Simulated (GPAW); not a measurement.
# Ga chain with one Si atom in line: current against bias, fitted and tested on a withheld row

System: Ga chain with one Si atom in line, 12 Ga and 1 Si in the cell. Cell as run: a = 9.000, b = 9.000, c = 32.784 Å, angles 90.0, 90.0, 90.0°, 13 atoms. From the study “Ballistic transport through a Ga chain with one Si atom in line, from relaxation to T(E)”.

Method: GPAW LCAO, PAW setups; relaxation of the junction within the symmetry of its start, lead ends held; GPAW LCAO, PAW setups; Landauer transmission from Green's functions with principal layers (ASE), zero bias (GPAW 26.7.0). Settings shared by all rows: DZP basis, PBE, grid spacing 0.2 Å, smearing width 0.1 eV, energies (-2, 2, 0.025) eV, broadening 0.0001 eV, 1×1×3 SCF mesh, 15 k-points along the leads, period 7.65 Å, temperature 300 K. The leads kept an estimated spacing and the cell its length, so the junction may be under some tension or compression. The geometry comes from the orbital basis, which tends to overbind, and kept the symmetry of the start, so a structure of lower symmetry may lie lower. The currents use the zero-bias T(E) throughout, which holds only while the bias is small against the distance to the nearest feature.

Current through one cell, from the zero-bias transmission. not self-consistent under bias; the bias window is split evenly.

Results; the value marked ? is withheld:

```
bias (V)  current (μA)
     0.1          16.9
     0.2          33.3
     0.5          76.6
       1             ?
     1.5         194.8
       2         256.7
```

Choose a law, fit it, and give the withheld current (bias = 1 V).

**Law.** With a transmission fixed at zero bias and a window split evenly, the current is odd in the bias: the first term is the conductance and the next ones follow the change of the transmission across the window. In symbols, I = c1 V + c3 V³ + c5 V⁵, with current in μA.

**Fit.** Least squares on 5 rows gives c1 = 159.933, c3 = -20.437 and c5 = 3.1358.

```
bias (V)  computed     fit  computed − fit
     0.1      16.9   15.97            0.93
     0.2      33.3   31.82            1.48
     0.5      76.6   77.51           -0.91
     1.5     194.8  194.74            0.06
       2     256.7  256.72           -0.02
```

In this fit the linear term is a conductance of 2.06 G₀ (G₀ = 77.48 μS).

**Prediction.** At bias = 1 V the law predicts 142.63 μA. The computed value is 135.5 μA, 7.13 below the prediction (5.0 % of it). The row lies between fitted rows, so this is an interpolation. The miss is 8.1 times the rms residual of the fit, 0.88.

So the prediction fails: the law follows the fitted rows but not this one.

The run (GPAW, transmission, PBE, LCAO, Ga12Si, 13 atoms, k-mesh 1×1×3, basis dzp, transverse mesh 1×1) took 39 s on 1 thread of Arm Neoverse V2, shared host.

[Logs are printed without paths, hosts, clocks, repeated set-up lines and the standing remarks that a program may print on its own settings, such as how far it seeks lower states.]

[Hosts, paths, dates, database ids (printed as entryN), source tags and the programs' standing remarks are cut or masked in the printed files.]
